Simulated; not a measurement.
## Thickness series of a ZrN/ZnO/HfB2 junction

Aim: the conductance of ZrN/ZnO/HfB2 junctions as the barrier thickens. The lower electrode is ZrN rock salt(111), the upper one HfB2 AlB2(0001); the barrier is ZnO wurtzite(0001) (whole bilayers). In the first transport cell, after relaxation, the nearest pair of electrode and barrier is Zr–O at 2.08 Å, along the normal, at the lower face and B–Zn at 2.78 Å, at a slant, at the upper one. All share a net of side 3.271 Å, which strains the lower electrode by +0.6 %, the upper one by +3.8 % and the barrier by -0.6 %, against typed lattice constants near PBE's. The first steps treat the bulk electrodes alone.

Method: PBE DFT, plane waves, PAW files, in the first sound run; inputs show where later runs differ.

## (1) The starting structure

The structure is trigonal, space group R-3m (No. 166). Conventional cell: a = 3.271 Å, b = 3.271 Å, c = 7.936 Å, α = 90.00°, β = 90.00°, γ = 120.00°. Nearest to Zr lie 6 N at 2.31 Å. Nearest to N lie 6 Zr at 2.31 Å. Farther neighbours and most contacts between anions are not listed.

As a file:

```cif
data_structure
_symmetry_space_group_name_H-M 'R-3m:H'
_symmetry_Int_Tables_number 166
_cell_length_a 3.2710
_cell_length_b 3.2710
_cell_length_c 7.9360
_cell_angle_alpha 90.000
_cell_angle_beta 90.000
_cell_angle_gamma 120.000
_cell_volume 73.54
loop_
_atom_site_label
_atom_site_type_symbol
_atom_site_symmetry_multiplicity
_atom_site_Wyckoff_symbol
_atom_site_fract_x
_atom_site_fract_y
_atom_site_fract_z
_atom_site_occupancy
Zr1 Zr 3 a 0.00000 0.00000 0.00000 1
N1 N 3 b 0.33333 0.66667 0.16667 1
```

## (2) The strained electrode, 6 atoms, electrode ZrN rock salt(111)

The electrode is held to the junction's net and relaxed along the normal; its spacing is used for the ideal lead layers.

Input file input.yaml:

```yaml
crystal:
  lattice:
    - [3.271, 0.0, 0.0]
    - [-1.6355, 2.8327690958, 0.0]
    - [0.0, 0.0, 7.9360406511]
  atoms:
    - { symbol: Zr, position: [0.0, 0.0, 0.0] }
    - { symbol: "N", position: [0.3333333333, 0.6666666667, 0.1666666667] }
    - { symbol: Zr, position: [0.6666666667, 0.3333333333, 0.3333333333] }
    - { symbol: "N", position: [0.0, 0.0, 0.5] }
    - { symbol: Zr, position: [0.3333333333, 0.6666666667, 0.6666666667] }
    - { symbol: "N", position: [0.6666666667, 0.3333333333, 0.8333333333] }
kpoints:
  mp_grid: { grid: [12, 12, 4] }
scf:
  occupations: { method: fermi_dirac, width: 0.1 }
  max_iter: 150
hamiltonian:
  xc: pbe
relax:
  f_tol: 0.01
  max_steps: 40
  cell: { fix: [a, b, angles] }
```

On the command line:

```console
$ dft run input.yaml --threads 4 --pin off --max-ram 10240MiB --backend cpu --events-out ev --progress --plain --runs-dir out
```

Numbers of over 12 decimals in the logs are rounded to 6 here.

What it wrote:

```text
Engine: dft, aarch64-unknown-linux-gnu
Pseudopotentials: kind: paw
Pseudopotential: Zr, paw, valence charge 12, recommended cutoff 420 eV (normal), Zr.paw
Pseudopotential: N, paw, valence charge 5, recommended cutoff 420 eV (normal), N.paw
Functional definition: PBE
  parameter kappa = 0.804
  parameter beta = 0.066725
  exchange = pbe_x(kappa = kappa, mu = beta*pi^2/3)
  correlation = pbe_c(beta = beta)
Crystal: 6 atoms, lattice volume = 73.535 Å³
Basis set: ecut = 420 eV, 1479 PW (Γ), exchange–correlation on 48×48×108 points (8 copies of the dense FFT grid, shifted against one another)
Bands: 32, of which v1, the nominal top of the filled ones, is band 26 counted from 1 (25 counted from 0)
Symmetry: 36 space group operations
Space group: R-3m (ITA 166), of the structure as read, at distance tolerance 4.2e-5 Å
k-points: 69 of 576
Non-local potential: Zr, projectors of the file, l = 0: 3, l = 1: 2, l = 2: 2, l = 3: 2
Non-local potential: N, projectors of the file, l = 0: 2, l = 1: 2, l = 2: 1
PAW form: soft (Blöchl's): semilocal exchange-correlation on the pseudo side does not see the compensation charge
PAW one-centre angular grid: Zr, 590 points (default); XC on 64 Gauss nodes
PAW one-centre angular grid: N, 110 points (default); XC on 64 Gauss nodes
Initial density: superposition of atomic densities (neutral atoms: chi_scale 0, normalization atom), corrected by the library's trained network
Initial wavefunctions: pseudopotential atomic-orbital guess
Functional: x = pbe(κ = 0.804, μ = 0.219515), c = pbe(β = 0.066725)
SCF iter   1: F=—  HF=-13713.961030 eV  |F-HF|=—  |Δ(HF+E_count)|=         —  Δρ=1.25e-3  dr2=1.30e-3  ethr=1.77e-3  ⟨swp⟩=4.7  Hψ=8379  notcnv=0
preconditioner: auto → Kerker (q_TF=auto, 2.567 Å⁻¹)  [metal: Δε(μ)=0.056 eV  Ē_g=17.356 eV  σ=0.100 eV  W_gap=0.14  n_scr=24 (ndim 8)  ℏωp=29.0 eV  f_vac=0.000  D(μ)=1.88/eV (n_scr^D=4)]
SCF iter   2: F=—  HF=-13713.959254 eV  |F-HF|=—  |Δ(HF+E_count)|=   1.78e-3  Δρ=4.66e-4  dr2=1.10e-4  ethr=2.55e-6  ⟨swp⟩=2.0  Hψ=4518  notcnv=0
SCF iter   3: F=—  HF=-13713.959317 eV  |F-HF|=—  |Δ(HF+E_count)|=   6.32e-5  Δρ=2.32e-4  dr2=2.99e-5  ethr=2.16e-7  ⟨swp⟩=2.2  Hψ=3761  notcnv=0
SCF iter   4: F=—  HF=-13713.959319 eV  |F-HF|=—  |Δ(HF+E_count)|=   1.14e-6  Δρ=3.79e-5  dr2=6.23e-7  ethr=5.87e-8  ⟨swp⟩=2.0  Hψ=3754  notcnv=0
iter 5 did not close the SCF: its close was put off for the readings that it lacked (scf_convergence_deferred on its scf_iter line)
SCF iter   5: F=-13713.959319 eV  HF=-13713.959319 eV  |F-HF|=2.93e-8  |Δ(HF+E_count)|=   2.70e-7  Δρ=8.68e-6  dr2=5.26e-8  ethr=1.22e-9  ⟨swp⟩=2.6  Hψ=3914  notcnv=0
SCF iter   6: F=-13713.959319 eV  HF=-13713.959319 eV  |F-HF|=1.07e-10  |Δ(HF+E_count)|=   8.01e-9  Δρ=2.39e-6  dr2=2.52e-9  ethr=1.03e-10  ⟨swp⟩=2.0  Hψ=7079  notcnv=0
SCF 1 converged in 6 iterations: F = -13713.959319 eV  dr2 = 2.52e-9
  greatest PAW one-centre occupation: 0.995 electrons in one spin orbital (limit 2), on the Zr atom at site 4 (counted from 0), in its partial waves of l = 0
relax step   1: F+E_penalty+E_count = -13713.95931884 eV  Δ(F+E_penalty+E_count) = +0.000e0 eV  max|allowed force component| = 3.611e-27 eV/Å  Δτ_max = 0.0000 Å  P = -2.572 GPa  Ω = 73.535 Å³  fix = [a, b, alpha, beta, gamma]  reactions: a -3.305, b -3.305 GPa  (6 SCF iters, dr2 threshold 1.00e-7 eV, accepted)
Crystal: 6 atoms, lattice volume = 73.116 Å³
Basis set: ecut = 420 eV, 1455 PW (Γ), exchange–correlation on 48×48×108 points (8 copies of the dense FFT grid, shifted against one another)
Initial density: handed on by an earlier stage of this run
Initial wavefunctions: those handed on with the density
iter 1 solved again at ethr=1.37e-6 eV; its pass at ethr=3.10e-3 eV (dr2=7.01e-4 eV) is discarded
SCF iter   1: F=—  HF=-13713.960266 eV  |F-HF|=—  |Δ(HF+E_count)|=         —  Δρ=8.92e-4  dr2=6.15e-4  ethr=1.37e-6  ⟨swp⟩=2.2  Hψ=10800  notcnv=0
preconditioner: auto → Kerker (q_TF=auto, 2.569 Å⁻¹)  [metal: Δε(μ)=0.034 eV  Ē_g=17.375 eV  σ=0.100 eV  W_gap=0.09  n_scr=24 (ndim 8)  ℏωp=29.1 eV  f_vac=0.000  D(μ)=1.86/eV (n_scr^D=4)]
SCF iter   2: F=—  HF=-13713.960130 eV  |F-HF|=—  |Δ(HF+E_count)|=   1.36e-4  Δρ=2.38e-4  dr2=3.36e-5  ethr=1.21e-6  ⟨swp⟩=2.0  Hψ=3093  notcnv=0
SCF iter   3: F=—  HF=-13713.960123 eV  |F-HF|=—  |Δ(HF+E_count)|=   7.35e-6  Δρ=1.39e-4  dr2=1.29e-5  ethr=6.59e-8  ⟨swp⟩=1.0  Hψ=2210  notcnv=0
SCF iter   4: F=-13713.960119 eV  HF=-13713.960119 eV  |F-HF|=2.13e-8  |Δ(HF+E_count)|=   3.36e-6  Δρ=1.93e-5  dr2=1.91e-7  ethr=1.18e-9  ⟨swp⟩=2.9  Hψ=9136  notcnv=0
SCF 2 converged in 4 iterations: F = -13713.960119 eV  dr2 = 1.91e-7
relax step   2: F+E_penalty+E_count = -13713.96011938 eV  Δ(F+E_penalty+E_count) = -8.005e-4 eV  max|allowed force component| = 7.112e-26 eV/Å  Δτ_max = 0.0000 Å  P = -1.177 GPa  Ω = 73.116 Å³  energy of the carried Pulay correction = +9.503e-4 eV  fix = [a, b, alpha, beta, gamma]  (4 SCF iters, dr2 threshold 6.00e-7 eV, rejected (line search))
Crystal: 6 atoms, lattice volume = 73.337 Å³
Basis set: ecut = 420 eV, 1467 PW (Γ), exchange–correlation on 48×48×108 points (8 copies of the dense FFT grid, shifted against one another)
iter 1 solved again at ethr=3.83e-7 eV; its pass at ethr=3.10e-3 eV (dr2=1.95e-4 eV) is discarded
SCF iter   1: F=—  HF=-13713.960503 eV  |F-HF|=—  |Δ(HF+E_count)|=         —  Δρ=4.73e-4  dr2=1.71e-4  ethr=3.83e-7  ⟨swp⟩=2.3  Hψ=10599  notcnv=0
preconditioner: auto → Kerker (q_TF=auto, 2.568 Å⁻¹)  [metal: Δε(μ)=0.051 eV  Ē_g=17.361 eV  σ=0.100 eV  W_gap=0.13  n_scr=24 (ndim 8)  ℏωp=29.1 eV  f_vac=0.000  D(μ)=1.87/eV (n_scr^D=4)]
SCF iter   2: F=—  HF=-13713.960465 eV  |F-HF|=—  |Δ(HF+E_count)|=   3.78e-5  Δρ=1.26e-4  dr2=8.40e-6  ethr=3.35e-7  ⟨swp⟩=2.0  Hψ=3094  notcnv=0
SCF iter   3: F=—  HF=-13713.960458 eV  |F-HF|=—  |Δ(HF+E_count)|=   6.60e-6  Δρ=7.18e-5  dr2=3.13e-6  ethr=1.65e-8  ⟨swp⟩=1.1  Hψ=2212  notcnv=0
SCF iter   4: F=—  HF=-13713.960458 eV  |F-HF|=—  |Δ(HF+E_count)|=   1.69e-7  Δρ=9.58e-6  dr2=5.10e-8  ethr=6.13e-9  ⟨swp⟩=2.9  Hψ=3994  notcnv=0
SCF iter   5: F=—  HF=-13713.960458 eV  |F-HF|=—  |Δ(HF+E_count)|=   4.47e-9  Δρ=1.53e-6  dr2=1.25e-9  ethr=1.00e-10  ⟨swp⟩=2.1  Hψ=3296  notcnv=0
SCF iter   6: F=—  HF=-13713.960458 eV  |F-HF|=—  |Δ(HF+E_count)|=  5.29e-10  Δρ=3.73e-7  dr2=6.75e-11  ethr=2.46e-12  ⟨swp⟩=2.9  Hψ=3981  notcnv=0
SCF iter   7: F=-13713.960458 eV  HF=-13713.960458 eV  |F-HF|=1.82e-12  |Δ(HF+E_count)|=  2.91e-11  Δρ=4.12e-8  dr2=8.39e-13  ethr=1.00e-12  ⟨swp⟩=3.9  Hψ=6385  notcnv=0
SCF 3 converged in 7 iterations: F = -13713.960458 eV  dr2 = 8.39e-13
relax step   3: F+E_penalty+E_count = -13713.96045833 eV  Δ(F+E_penalty+E_count) = -1.139e-3 eV  max|allowed force component| = 7.514e-29 eV/Å  Δτ_max = 0.0000 Å  P = -1.916 GPa  Ω = 73.337 Å³  energy of the carried Pulay correction = +4.496e-4 eV  fix = [a, b, alpha, beta, gamma]  reactions: a -2.871, b -2.871 GPa  (7 SCF iters, accepted)
Initial wavefunctions: pseudopotential atomic-orbital guess (no wavefunctions were taken with the density)
iter 1 solved again at ethr=4.31e-8 eV; its pass at ethr=3.10e-3 eV (dr2=2.20e-5 eV) is discarded
SCF iter   1: F=—  HF=-13713.960045 eV  |F-HF|=—  |Δ(HF+E_count)|=         —  Δρ=1.41e-5  dr2=2.05e-8  ethr=4.31e-8  ⟨swp⟩=3.1  Hψ=15008  notcnv=0
preconditioner: auto → Kerker (q_TF=auto, 2.568 Å⁻¹)  [metal: Δε(μ)=0.050 eV  Ē_g=17.362 eV  σ=0.100 eV  W_gap=0.12  n_scr=24 (ndim 8)  ℏωp=29.1 eV  f_vac=0.000  D(μ)=1.87/eV (n_scr^D=4)]
SCF iter   2: F=—  HF=-13713.960041 eV  |F-HF|=—  |Δ(HF+E_count)|=   4.10e-6  Δρ=7.38e-6  dr2=5.36e-9  ethr=4.02e-11  ⟨swp⟩=2.0  Hψ=3702  notcnv=0
SCF iter   3: F=—  HF=-13713.960041 eV  |F-HF|=—  |Δ(HF+E_count)|=   1.53e-8  Δρ=2.56e-6  dr2=5.35e-10  ethr=1.05e-11  ⟨swp⟩=2.1  Hψ=2874  notcnv=0
SCF iter   4: F=-13713.960041 eV  HF=-13713.960041 eV  |F-HF|=3.64e-12  |Δ(HF+E_count)|=   2.13e-9  Δρ=1.16e-7  dr2=4.10e-12  ethr=1.00e-12  ⟨swp⟩=3.0  Hψ=8306  notcnv=0
SCF 4 converged in 4 iterations: F = -13713.960041 eV  dr2 = 4.10e-12
relax step   4: F+E_penalty+E_count = -13713.96004100 eV  Δ(F+E_penalty+E_count) = +4.173e-4 eV  max|allowed force component| = 4.132e-28 eV/Å  Δτ_max = 0.0000 Å  P = -1.925 GPa  Ω = 73.337 Å³  fix = [a, b, alpha, beta, gamma]  reactions: a -2.877, b -2.877 GPa  stress off target by 2.29e-2 GPa on what of the cell is left free  SCF on the basis re-selected at this cell (its energy is not comparable with the rows above)  (4 SCF iters)
basis re-selected at this cell: Δ(F+E_penalty+E_count) = +4.173e-4 eV, ΔP = -0.009 GPa vs the last step (what re-selecting the basis moved, of the pressure what is left beyond the Pulay correction that the steps carried, after the strain that the cell walked since its last selection, with what the two solves' SCF thresholds leave and, on support functions, any second-order correction that the steps lacked; it is no m [...]
SCF converged after 4 iterations
Free energy (F): -13713.960041 eV
Harris-Foulkes:  -13713.960041 eV  (|F-HF|=3.64e-12)
Internal energy: -13713.897390 eV  (E = F + TS)
E sigma→0 (E₀):  -13713.928715 eV
Entropy (-TS):   -0.062651 eV (-10.442 meV/atom)
Fermi energy:    17.407512 eV
--- Per-component energies (eV) ---
  E_band       = -91.373642
  E_kinetic    = 1399.741570
  E_local      = -1893.470112  (includes V_loc(G=0)·N_el)
  E_nonlocal   = 369.381854
  E_hartree    = 569.385540
  E_xc         = -671.984824
  E_vxc        = -811.137381  (∫ρ·V_xc dr)
  E_paw        = -9241.090126  (= ΣΔE_a)
  E_vpaw       = -294.660958  (= ΣTr[D̂ρ^β])
  E_aug_tail   = 0.000343  (compensation charges beyond the density's cutoff)
  E_ewald      = -4245.861635
  E_smearing   = -0.062651  (= −TS)
  E_closure    = 0.000000  (closes the sum)
  Σ components = -13713.960041   (vs F -13713.960041, Δ=0.00e0)
--- Forces (eV/Å), atoms counted from 1 ---
  atom   1  Zr    -0.00000000    -0.00000000     0.00000000
  atom   2  N      0.00000000     0.00000000     0.00000000
  atom   3  Zr    -0.00000000     0.00000000     0.00000000
  atom   4  N      0.00000000    -0.00000000     0.00000000
  atom   5  Zr     0.00000000     0.00000000     0.00000000
  atom   6  N     -0.00000000     0.00000000    -0.00000000
  max |Σ_I F_I| component: 3.25e-28 eV/Å
--- Stress (GPa, compression-positive) ---
       -2.876664       0.000000      -0.000000
        0.000000      -2.876664       0.000000
       -0.000000       0.000000      -0.022876
  P = ⅓ Tr σ = -1.9254 GPa (-19.254 kbar)
--- Relaxed structure (3 steps of the walk, 2 accepted, 1 SCFs on fresh bases) ---
  F+E_penalty+E_count = -13713.96004100 eV   max|allowed force component| = 4.132e-28 eV/Å   (the final SCF, on the basis selected at the relaxed cell)
  cell:  # Å, volume = 73.3366 Å³
    - [3.271000, 0, 0]
    - [-1.635500, 2.832769, 0]
    - [0, 0, 7.914603]
  atoms:
    - { symbol: Zr, position: [0, 0, 0] }
    - { symbol: N, position: [0.333333, 0.666667, 0.166667] }
    - { symbol: Zr, position: [0.666667, 0.333333, 0.333333] }
    - { symbol: N, position: [0, 0, 0.5] }
    - { symbol: Zr, position: [0.333333, 0.666667, 0.666667] }
    - { symbol: N, position: [0.666667, 0.333333, 0.833333] }
```

It took 6.4 s on 4 threads of Arm Neoverse V2, shared host; peak memory 0.47 GiB.

This run has no spin polarisation although its electron count is odd.

Relaxation path:

| step | energy less that of the first step (eV) | largest force component (eV/Å) | pressure (GPa) | volume (Å³) |
| --- | --- | --- | --- | --- |
| 1 | 0.0000 | 0.0000 | -2.57 | 73.54 |
| 2 | -0.0008 | 0.0000 | -1.18 | 73.12 |
| 3 | -0.0011 | 0.0000 | -1.92 | 73.34 |
| 4* | -0.0007 | 0.0000 | -1.93 | 73.34 |

Relaxation steps marked * repeat the geometry before them on a plane-wave basis chosen anew for their cell, so energy and pressure can jump there. Relaxation step 2 was tried and not accepted.

Forces are held to the 36 operations that the run works with; a distortion that breaks them can't arise in this run.

| conventional cell, symmetrised | before | after | change |
| --- | --- | --- | --- |
| a (Å) | 3.271 | 3.271 | +0.0 % |
| b (Å) | 3.271 | 3.271 | +0.0 % |
| c (Å) | 7.936 | 7.915 | -0.3 % |
| volume (Å³/atom) | 12.26 | 12.22 | -0.3 % |

The relaxed structure:

```xyz
6
Lattice="3.2710 0.0000 0.0000 -1.6355 2.8328 0.0000 0.0000 0.0000 7.9146" Properties=species:S:1:pos:R:3 pbc="T T T"
Zr    0.0000    0.0000    0.0000
N     0.0000    1.8885    1.3191
Zr    1.6355    0.9443    2.6382
N     0.0000    0.0000    3.9573
Zr    0.0000    1.8885    5.2764
N     1.6355    0.9443    6.5955
```

This step gave:

```
free energy  : -13713.9600 eV
Fermi energy : 17.41 eV
pressure     : -1.925 GPa
```

[end of part 1 of 6]

[Logs are printed without paths, hosts, clocks, repeated set-up lines and the standing remarks that a program may print on its own settings, such as how far it seeks lower states.]

[Hosts, paths, dates, database ids (printed as entryN), source tags and the programs' standing remarks are cut or masked in the printed files.]
